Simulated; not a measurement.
# Au(100) / 3 layers LiH / Au(100): current against voltage, part 2 of 2

How does Au(100) / 3 layers LiH / Au(100) conduct as the bias rises, and where does the voltage fall?

unnamed code; plane-wave DFT, PBE+D3(BJ), PAW files; relaxation of a short slab with its lowest layers held; PAW set soft_1 (the session's first sound run).

So far. Step 2 (Relaxation of a short slab): One spacing between layers goes from 2.90 Å at the start to 1.79 Å. The largest force component on a free atom ends at 0.0051 eV/Å, under the tolerance of 0.03, after 17 steps.

**3. Under bias**

Bulk layers are now laid under and over the relaxed middle, so that the leads repeat exactly. The density is solved on a 7×7 mesh with one point along the slab's normal, since vacuum closes the cell; the transmission takes a finer 18×18 mesh, because tunnelling weighs small parts of the zone. The current is taken at 300 K, and the energy step of 0.036 eV resolves that Fermi function; the density is filled with the wider smearing of 0.1 eV, which the coarser mesh needs. The outer part of each lead acts as a reservoir.

This step: plane-wave DFT, PBE, PAW files; density and current solved under bias between two reservoirs (Landauer), middle relaxed in a short slab, bulk layers laid on; PAW set soft_1.

System of this step: Au(100) / 3 layers LiH / Au(100). The cell holds 31 atoms: 25 Au, 3 H and 3 Li. Cell: a = 2.884 Å, b = 2.884 Å, c = 68.558 Å, α = 90.0°, β = 90.0°, γ = 90.0°. It derives from LiH and Au. Regions: left lead, 13 atoms (13 Au); barrier, 6 atoms (3 H and 3 Li); right lead, 12 atoms (12 Au). Vacuum lies along c.

input.yaml

```yaml
crystal:
  lattice:
    - [2.8837582304, 0.0, 0.0]
    - [0.0, 2.8837582304, 0.0]
    - [0.0, 0.0, 68.5579682818]
  atoms:
    - { symbol: Au, position: [0.0, 0.0, 0.1021033758] }
    - { symbol: Au, position: [0.5, 0.5, 0.1318464538] }
    - { symbol: Au, position: [0.0, 0.0, 0.1615895319] }
    - { symbol: Au, position: [0.5, 0.5, 0.1913326099] }
    - { symbol: Au, position: [0.0, 0.0, 0.2210756879] }
    - { symbol: Au, position: [0.5, 0.5, 0.2508187659] }
    - { symbol: Au, position: [0.0, 0.0, 0.280561844] }
    - { symbol: Au, position: [0.5, 0.5, 0.310304922] }
    - { symbol: Au, position: [0.0, 0.0, 0.340048] }
    - { symbol: Au, position: [0.5, 0.5, 0.3697910781] }
    - { symbol: Au, position: [0.0, 0.0, 0.3995341561] }
    - { symbol: Au, position: [0.5, 0.5, 0.4298661958] }
    - { symbol: Au, position: [0.0, 0.0, 0.4602133251] }
    - { symbol: H, position: [0.0, 0.0, 0.4872828101] }
    - { symbol: Li, position: [0.5, 0.5, 0.4863426619] }
    - { symbol: H, position: [0.5, 0.5, 0.5151521339] }
    - { symbol: Li, position: [0.0, 0.0, 0.5151592923] }
    - { symbol: H, position: [0.0, 0.0, 0.5430301972] }
    - { symbol: Li, position: [0.5, 0.5, 0.5439745558] }
    - { symbol: Au, position: [0.0, 0.0, 0.5700998791] }
    - { symbol: Au, position: [0.5, 0.5, 0.6004658439] }
    - { symbol: Au, position: [0.0, 0.0, 0.6302089219] }
    - { symbol: Au, position: [0.5, 0.5, 0.659952] }
    - { symbol: Au, position: [0.0, 0.0, 0.689695078] }
    - { symbol: Au, position: [0.5, 0.5, 0.719438156] }
    - { symbol: Au, position: [0.0, 0.0, 0.7491812341] }
    - { symbol: Au, position: [0.5, 0.5, 0.7789243121] }
    - { symbol: Au, position: [0.0, 0.0, 0.8086673901] }
    - { symbol: Au, position: [0.5, 0.5, 0.8384104681] }
    - { symbol: Au, position: [0.0, 0.0, 0.8681535462] }
    - { symbol: Au, position: [0.5, 0.5, 0.8978966242] }
kpoints:
  mp_grid: { grid: [7, 7, 1] }
hamiltonian:
  xc: pbe
  pseudopotentials: { kind: paw, paw: { folder: soft_1 } }
scf:
  occupations: { method: fermi_dirac, width: 0.1 }
  max_iter: 80
output:
  current_voltage:
    leads: [[4, 6], [25, 27]]
    bias: [0.25, 0.5, 1.0]
    kmesh: [18, 18]
    de: 0.036
    electrode_ends: [12, 19]
  write_potential: true
  write_density: true
  volumetric_format: npy
  elf: true
```

On the command line:

```console
> dft run input.yaml --threads 4 --pin off --max-ram 15360MiB --backend cpu --events-out ev --progress --plain --runs-dir out
```

Numbers of over 12 decimals in the logs are rounded to 6 here.

What it wrote:

```text
[...]
Crystal: 31 atoms, lattice volume = 570.132 Å³
Basis set: ecut = 420 eV, 11105 PW (Γ)
Bands: 293, of which v1, the nominal top of the filled ones, is band 244 counted from 1 (243 counted from 0)
Symmetry: 8 space group operations
[...]
k-points: 10 of 49
[...]
SCF iter   1: F=—  HF=-329457.006243 eV  |F-HF|=—  |Δ(HF+E_count)|=         —  Δρ=7.38e-2  dr2=6.68e2  ethr=3.10e-3  ⟨swp⟩=6.6  Hψ=11275  notcnv=0  defer=109
[...]
SCF iter  12: F=-329443.224394 eV  HF=-329443.224394 eV  |F-HF|=8.96e-9  |Δ(HF+E_count)|=  4.66e-10  Δρ=1.13e-6  dr2=1.40e-8  ethr=2.05e-11  ⟨swp⟩=15.4  Hψ=14280  notcnv=0
SCF 1 converged in 12 iterations: F = -329443.224394 eV  dr2 = 1.40e-8
[...]
bias +0 V, iteration  1: dr2 1.13e-1 eV, mean Fermi level 14.7470 eV
bias +0 V, iteration  2: dr2 1.21e-2 eV, mean Fermi level 14.7427 eV
bias +0 V, iteration  3: dr2 4.19e-4 eV, mean Fermi level 14.7459 eV
bias +0 V, iteration  4: dr2 4.42e-5 eV, mean Fermi level 14.7464 eV
bias +0 V, iteration  5: dr2 3.87e-6 eV, mean Fermi level 14.7467 eV
bias +0 V, iteration  6: dr2 4.68e-8 eV, mean Fermi level 14.7467 eV
bias +0.25 V, iteration  1: dr2 9.74e0 eV, mean Fermi level 14.7459 eV
bias +0.25 V, iteration  2: dr2 1.27e0 eV, mean Fermi level 14.7443 eV
bias +0.25 V, iteration  3: dr2 4.03e-3 eV, mean Fermi level 14.7438 eV
bias +0.25 V, iteration  4: dr2 3.10e-5 eV, mean Fermi level 14.7439 eV
bias +0.25 V, iteration  5: dr2 2.48e-6 eV, mean Fermi level 14.7439 eV
bias +0.25 V, iteration  6: dr2 5.91e-7 eV, mean Fermi level 14.7440 eV
bias +0.25 V, iteration  7: dr2 4.15e-8 eV, mean Fermi level 14.7440 eV
bias +0.5 V, iteration  1: dr2 1.33e-4 eV, mean Fermi level 14.7413 eV
bias +0.5 V, iteration  2: dr2 1.28e-5 eV, mean Fermi level 14.7411 eV
bias +0.5 V, iteration  3: dr2 1.46e-6 eV, mean Fermi level 14.7411 eV
bias +0.5 V, iteration  4: dr2 2.13e-7 eV, mean Fermi level 14.7411 eV
bias +0.5 V, iteration  5: dr2 1.13e-8 eV, mean Fermi level 14.7411 eV
bias +1 V, iteration  1: dr2 5.60e-4 eV, mean Fermi level 14.7363 eV
bias +1 V, iteration  2: dr2 5.20e-5 eV, mean Fermi level 14.7358 eV
bias +1 V, iteration  3: dr2 2.26e-6 eV, mean Fermi level 14.7357 eV
bias +1 V, iteration  4: dr2 2.12e-7 eV, mean Fermi level 14.7357 eV
bias +1 V, iteration  5: dr2 8.43e-9 eV, mean Fermi level 14.7357 eV
transmission: 253 of 2475 steps passed
transmission: 495 of 2475 steps passed
[...]
transmission: 2475 of 2475 steps passed
[...]
SCF converged after 12 iterations
Free energy (F): -329443.224394 eV
[...]
Internal energy: -329443.033396 eV  (E = F + TS)
E sigma→0 (E₀):  -329443.128895 eV
Entropy (-TS):   -0.190998 eV (-6.161 meV/atom)
Fermi energy:    14.733746 eV
[...]
--- Band table (eV; the first three rows and the last of 10) ---
  k-point 0: bands = [... 240 lower, 12.9177, 12.9177, 12.9539, 12.9539, 12.9801, 12.9871, 13.0828, 13.0828, ... 45 higher]
  k-point 1: bands = [... 240 lower, 12.8694, 12.8963, 12.9246, 12.9381, 13.0720, 13.0807, 13.1478, 13.4296, ... 45 higher]
  k-point 2: bands = [... 240 lower, 12.8394, 12.9689, 12.9770, 13.0348, 13.4246, 13.7995, 14.3253, 14.6927, ... 45 higher]
  k-point 9: bands = [... 240 lower, 16.5889, 16.8579, 17.0067, 17.0100, 17.1829, 17.3510, 17.3620, 17.6336, ... 45 higher]
--- Current–voltage curve ---
  leads      : [4, 6] from 7.00 to 27.39 and [25, 27] from 41.17 to 61.56 Å, reservoirs outside 19.98 and 48.58
  electrodes : end at 31.55 and 39.08 Å
  density    : 315 bands, filled at a thermal energy of 1.000e-1 eV; current at 300 K
  bias (V)   current (A)   every other point   every other energy   edges, levels   drop (V)   electrons moved   misfit (meV)   iterations
        +0      0.0000e0            0.0000e0             0.0000e0        0.0000e0     +0.000            0.00e0           70.6   6
     +0.25     3.1455e-6           3.1364e-6            3.1459e-6      1.0149e-14     +0.219           2.73e-3           71.1   7
      +0.5     6.2725e-6           6.2575e-6            6.2724e-6      2.6236e-11     +0.440           5.50e-3           72.1   5
        +1     1.2423e-5           1.2364e-5            1.2423e-5      5.4992e-11     +0.881           1.10e-2           73.2   5
  At 0 V the conductance is 1.2615e-5 S, 1.5170e14 S/m².
```

It took 15 min on 4 threads of Arm Neoverse V1, shared host; peak memory 4.5 GiB; 56 min of CPU time.

Numbers from this step:

```yaml
free_energy: -329443.2244 eV
energy_at_zero_smearing: -329443.1289 eV
fermi_energy: 14.73 eV
conductance_at_0_v: 1.52e14 S/m²
conductance_at_0_v_per_cell: 0.1628 G₀
current_at_0p25_v: 3.15e-6 A
voltage_drop_at_0p25_v: 0.2191 V
current_at_0p5_v: 6.27e-6 A
voltage_drop_at_0p5_v: 0.4399 V
current_at_1_v: 1.24e-5 A
voltage_drop_at_1_v: 0.8810 V
cell_area: 8.316 Å²
i_v_at_the_lowest_positive_bias_per_cell: 0.1624 G₀
```

Cell area 8.316 Å². The current through one cell, I by bias:

| bias (V) | current through one cell, I (μA) |
| --- | --- |
| 0.000 | 0 |
| 0.250 | 3.15 |
| 0.500 | 6.27 |
| 1.000 | 12.4 |

Curves for up to five of the biases; the window between the two Fermi levels is ±V/2. Table of transmission per spin, zone mean by energy, zero at the mean Fermi level; read off at these points:

| energy (eV) | 0 V | 0.25 V | 0.5 V | 1 V |
| --- | --- | --- | --- | --- |
| -0.792 | - | - | - | 0.135 |
| -0.684 | - | - | - | 0.139 |
| -0.576 | - | - | - | 0.143 |
| -0.468 | - | - | 0.147 | 0.146 |
| -0.324 | - | 0.152 | 0.152 | 0.150 |
| -0.216 | 0.155 | 0.155 | 0.155 | 0.154 |
| -0.108 | 0.159 | 0.159 | 0.157 | 0.157 |
| 0.000 | 0.163 | 0.161 | 0.162 | 0.161 |
| 0.108 | 0.167 | 0.166 | 0.165 | 0.164 |
| 0.216 | 0.170 | 0.169 | 0.169 | 0.167 |
| 0.324 | - | 0.173 | 0.171 | 0.170 |
| 0.468 | - | - | 0.177 | 0.175 |
| 0.576 | - | - | - | 0.177 |
| 0.684 | - | - | - | 0.180 |
| 0.792 | - | - | - | 0.182 |

Table of open channels of the leads at 0 V, zone mean by energy, zero at the Fermi level:

| energy (eV) | channels left | channels right |
| --- | --- | --- |
| -0.288 | 0.892 | 0.892 |
| -0.252 | 0.892 | 0.892 |
| -0.216 | 0.892 | 0.904 |
| -0.180 | 0.904 | 0.904 |
| -0.144 | 0.917 | 0.917 |
| -0.108 | 0.917 | 0.929 |
| -0.072 | 0.929 | 0.929 |
| -0.036 | 0.929 | 0.929 |
| 0.000 | 0.941 | 0.941 |
| 0.036 | 0.966 | 0.966 |
| 0.072 | 0.966 | 0.966 |
| 0.108 | 0.966 | 0.966 |
| 0.144 | 0.966 | 0.966 |
| 0.180 | 0.978 | 0.978 |
| 0.216 | 0.991 | 0.991 |
| 0.252 | 0.978 | 0.978 |
| 0.288 | 0.966 | 0.966 |

Hartree potential energy less that at 0 V, planar mean against z:

| z (Å) | 0.25 V (eV) | 0.5 V (eV) | 1 V (eV) |
| --- | --- | --- | --- |
| 2.5 | 0.0512 | 0.103 | 0.207 |
| 5.0 | 0.106 | 0.211 | 0.423 |
| 7.5 | 0.119 | 0.238 | 0.476 |
| 10.0 | 0.117 | 0.234 | 0.469 |
| 12.5 | 0.113 | 0.225 | 0.449 |
| 15.0 | 0.111 | 0.221 | 0.441 |
| 17.5 | 0.107 | 0.215 | 0.429 |
| 20.0 | 0.105 | 0.211 | 0.421 |
| 22.5 | 0.107 | 0.214 | 0.428 |
| 25.0 | 0.107 | 0.214 | 0.427 |
| 27.5 | 0.108 | 0.216 | 0.428 |
| 30.0 | 0.104 | 0.208 | 0.414 |
| 32.5 | 0.0928 | 0.187 | 0.378 |
| 35.0 | 0.00656 | 0.0149 | 0.0405 |
| 37.5 | -0.0867 | -0.173 | -0.341 |
| 40.0 | -0.109 | -0.219 | -0.438 |
| 42.5 | -0.112 | -0.225 | -0.452 |
| 45.0 | -0.113 | -0.226 | -0.455 |
| 47.5 | -0.114 | -0.229 | -0.460 |
| 50.0 | -0.111 | -0.224 | -0.450 |
| 52.5 | -0.114 | -0.229 | -0.459 |
| 55.0 | -0.119 | -0.238 | -0.479 |
| 57.5 | -0.123 | -0.246 | -0.494 |
| 60.0 | -0.124 | -0.248 | -0.497 |
| 62.5 | -0.126 | -0.250 | -0.500 |
| 65.0 | -0.0849 | -0.168 | -0.335 |
| 67.5 | -0.0290 | -0.0568 | -0.112 |

ELF in the ca plane at fractional y = 0.000, with atoms of Au and H and Li within 0.2 Å of it. It is the smooth field of the valence electrons, not physical close to the nuclei.

Values in units of 1e-1, 5 rows by 16 columns, each cell a mean:
```
1.9 1.6 4.6 5.3 2.0 1.6 4.0 5.7 5.2 9.3 2.6 2.8 8.9 5.7 5.5 4.3
1.9 1.9 2.8 3.1 1.9 1.9 2.5 3.5 3.2 4.5 0.8 0.7 4.2 3.3 3.5 2.6
2.0 2.0 2.1 2.2 2.0 2.0 2.0 2.5 1.9 1.3 1.0 1.0 1.3 1.8 2.5 2.0
1.9 1.8 3.4 3.9 1.9 1.8 3.0 4.2 4.0 6.8 0.8 0.6 6.4 4.3 4.1 3.1
1.9 1.6 5.1 6.0 2.1 1.5 4.3 6.4 5.5 9.6 3.8 4.1 9.2 6.0 6.2 4.7
```
Columns run along c (16.0 Å, from fractional 0.36 to 0.59 of the cell), rows up along a (2.9 Å). Atoms in or near the plane, at fractional coordinates: Au at (0.40, 0.00), Au at (0.46, 0.00), H at (0.49, 0.00), Li at (0.52, 0.00), H at (0.54, 0.00), Au at (0.57, 0.00).

Valence density in the ca plane at fractional y = 0.000, with atoms of Au and H and Li within 0.2 Å of it. It is the smooth field of the valence electrons, not physical close to the nuclei.

Ten even steps from '0' (0 e/Å³) to '9' (14 e/Å³), each cell a mean:
```
00002684100000015862000000022000000037730000
00000231000000002320000000000000000012310000
00000000000000000000000000000000000000000000
00000000000000000000000000000000000000000000
00000000000000000000000000000000000000000000
00000110000000001110000000000000000001100000
00001453000000013541000000010000000025520000
00003795100000026972000000143000000048941000
```
Columns run along c (16.0 Å, from fractional 0.37 to 0.60 of the cell), rows up along a (2.9 Å). Atoms in or near the plane, at fractional coordinates: Au at (0.40, 0.00), Au at (0.46, 0.00), H at (0.49, 0.00), Li at (0.52, 0.00), H at (0.54, 0.00), Au at (0.57, 0.00).

Electrostatic potential energy in the ca plane at fractional y = 0.000, with atoms of Au and H and Li within 0.2 Å of it. With pseudopotentials it is smooth inside the atoms' cores, unlike the true potential.

Values in eV, 5 rows by 16 columns, each cell a mean:
```
 17  -8 -29  10  17  -3 -31   3   6   4  -3   9   6 -26 -13  17
 16  11   2  15  16  12   1  14  16  14  14  16  15   3   9  16
 15  16  14  16  15  16  14  16  16  16  16  16  16  14  15  15
 16   5 -11  14  17   8 -12  12  15  12  10  15  14  -8   1  16
 17 -11 -32   9  17  -6 -33  -1  -1   0  -9   5   0 -30 -17  17
```
Columns run along c (16.0 Å, from fractional 0.37 to 0.60 of the cell; values clipped at the 3rd and 97th percentile), rows up along a (2.9 Å). Atoms in or near the plane, at fractional coordinates: Au at (0.40, 0.00), Au at (0.46, 0.00), H at (0.49, 0.00), Li at (0.52, 0.00), H at (0.54, 0.00), Au at (0.57, 0.00).

The biased cycles converged, and the potential of a lead differs from one period to the next by at most 73 meV, more than the few hundredths of an eV wanted.

By hand: at 1 V the transmission averages 0.160 per spin between −V/2 and V/2, so I ≈ G0 T V = 7.748×10⁻⁵ S × 0.160 × 1 V = 1.2e-5 A, against 1.2e-5 A from the program's sum.

**4. Slope of the curve**

This step: plane-wave DFT, PBE, PAW files; density and current solved under bias between two reservoirs (Landauer), differences of the sweep; PAW set soft_1.

dI/dV by differences against bias:

| bias (V) | dI/dV by differences (G0 a cell) |
| --- | --- |
| 0.125 | 0.162 |
| 0.375 | 0.161 |
| 0.750 | 0.159 |

**5. Summary of results**

```yaml
conductance_at_0_v: 1.5e14 S/m²
current_density_at_0p25_v: 3.78e13 A/m²
current_density_at_0p5_v: 7.54e13 A/m²
current_density_at_1_v: 1.49e14 A/m²
voltage_drop_at_1_v: 0.881 V
```

The junction passes 1.5e14 A/m² at 1 V and has a conductance of 1.5e14 S/m² at 0 V. With 0.16 G0 per surface cell the junction lies between tunnelling and contact. 88.1 % of the bias falls between the cuts in the two leads at 1 V, the rest at the reservoirs. I/V changes by a factor of 0.99 from 0.25 to 1 V: the curve is close to ohmic. The leads' potential fails to repeat by up to 73 meV, more than the few hundredths of an eV wanted. On every other k-point the current differs by up to 0.48 % (at 1 V), a sign, though no proof, that the mesh serves. So thin a layer is no tunnel barrier yet. Spin-orbit coupling is left out, which matters for Au. The LiH is strained by -0.12 % in plane.

[Logs are printed without paths, hosts, clocks, repeated set-up lines and the standing remarks that a program may print on its own settings, such as how far it seeks lower states.]

[Hosts, paths, dates, database ids (printed as entryN), source tags and the programs' standing remarks are cut or masked in the printed files.]
